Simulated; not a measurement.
**Stack of 1T-NiCl2 under WSi2P4, upper layer turned by 180° in a perpendicular field**

The cell holds 10 atoms: 2 Cl, 1 Ni, 4 P, 2 Si and 1 W. Cell: a = 3.429 Å, b = 3.429 Å, c = 33.771 Å, α = 90.0°, β = 90.0°, γ = 120.0°. Regions: layer 1: 1T-NiCl2, 3 atoms (2 Cl and 1 Ni); layer 2: WSi2P4, 7 atoms (4 P, 2 Si and 1 W). Vacuum lies along c.

```xyz
10
Lattice="3.4290 0.0000 0.0000 -1.7145 2.9696 0.0000 0.0000 0.0000 33.7710" Properties=species:S:1:pos:R:3
Cl    1.7145    0.9899    9.0000
Ni    0.0000    0.0000   10.3490
Cl    0.0000    1.9798   11.6980
P     0.0000    1.9798   15.3571
Si    0.0000    0.0000   16.3928
P     0.0000    0.0000   18.6309
W     0.0000    1.9798   20.0632
P     0.0000    0.0000   21.4950
Si    0.0000    0.0000   23.7334
P     0.0000    1.9798   24.7710
```

```yaml
method: plane-wave DFT, PBE+U-D3(BJ), built-in PAW (and 2 further levels or steps)
program: unnamed code
settings_of_one_run: cutoff 420 eV, 18×18×1 k-mesh, smearing width 0.05 eV, collinear spin, 2 layers, stack of 1T-NiCl2 under WSi2P4, upper layer turned by 180°, PAW set soft 2, Hubbard terms Ni d U_eff 3 eV, starting moments 0.17 1.56 0.17 0 0 0 0 0 0 0 μB
cost: 10 runs, 30 min in all on 4 threads of Arm Neoverse V2, shared host (the runs of this entry)
notes: The run is spin-polarised, with a total moment of 2.00 μB a cell (absolute 2.06). The program’s warnings: xc potential rough in thin density. Semilocal functionals give gaps that are too small, and excitons are not included. Spin-orbit coupling is left out, which matters for the bands of elements this heavy. The outer anions sit over the metal atoms, one of several polytypes of such layers and not the lowest for every compound.
gap_without_field: 0.310 eV
ionisation_energy_upper_face: 5.26 eV
electron_affinity_upper_face: 4.95 eV
step_between_the_vacuum_levels: -0.0620 eV
equivalent_conductor_thickness_atoms_held: 16.4 Å
equivalent_conductor_thickness_atoms_relaxed: 16.6 Å
```

The induced dipole equals that of a perfect conductor 16.38 Å thick, while the outer atoms lie 15.77 Å apart; an out-of-plane ε follows only once a thickness t is chosen, by 1 − 1/ε = 16.38 Å / t. The two faces differ: the vacuum level above lies 0.06 eV lower than the one below.

[Logs are printed without paths, hosts, clocks, repeated set-up lines and the standing remarks that a program may print on its own settings, such as how far it seeks lower states.]

[Hosts, paths, dates, database ids (printed as entryN), source tags and the programs' standing remarks are cut or masked in the printed files.]

[Maps of the electrostatic potential energy from the program leave out the sawtooth potential of an applied field or a dipole correction, so their vacuum need not be flat; planar profiles and work functions include it.]
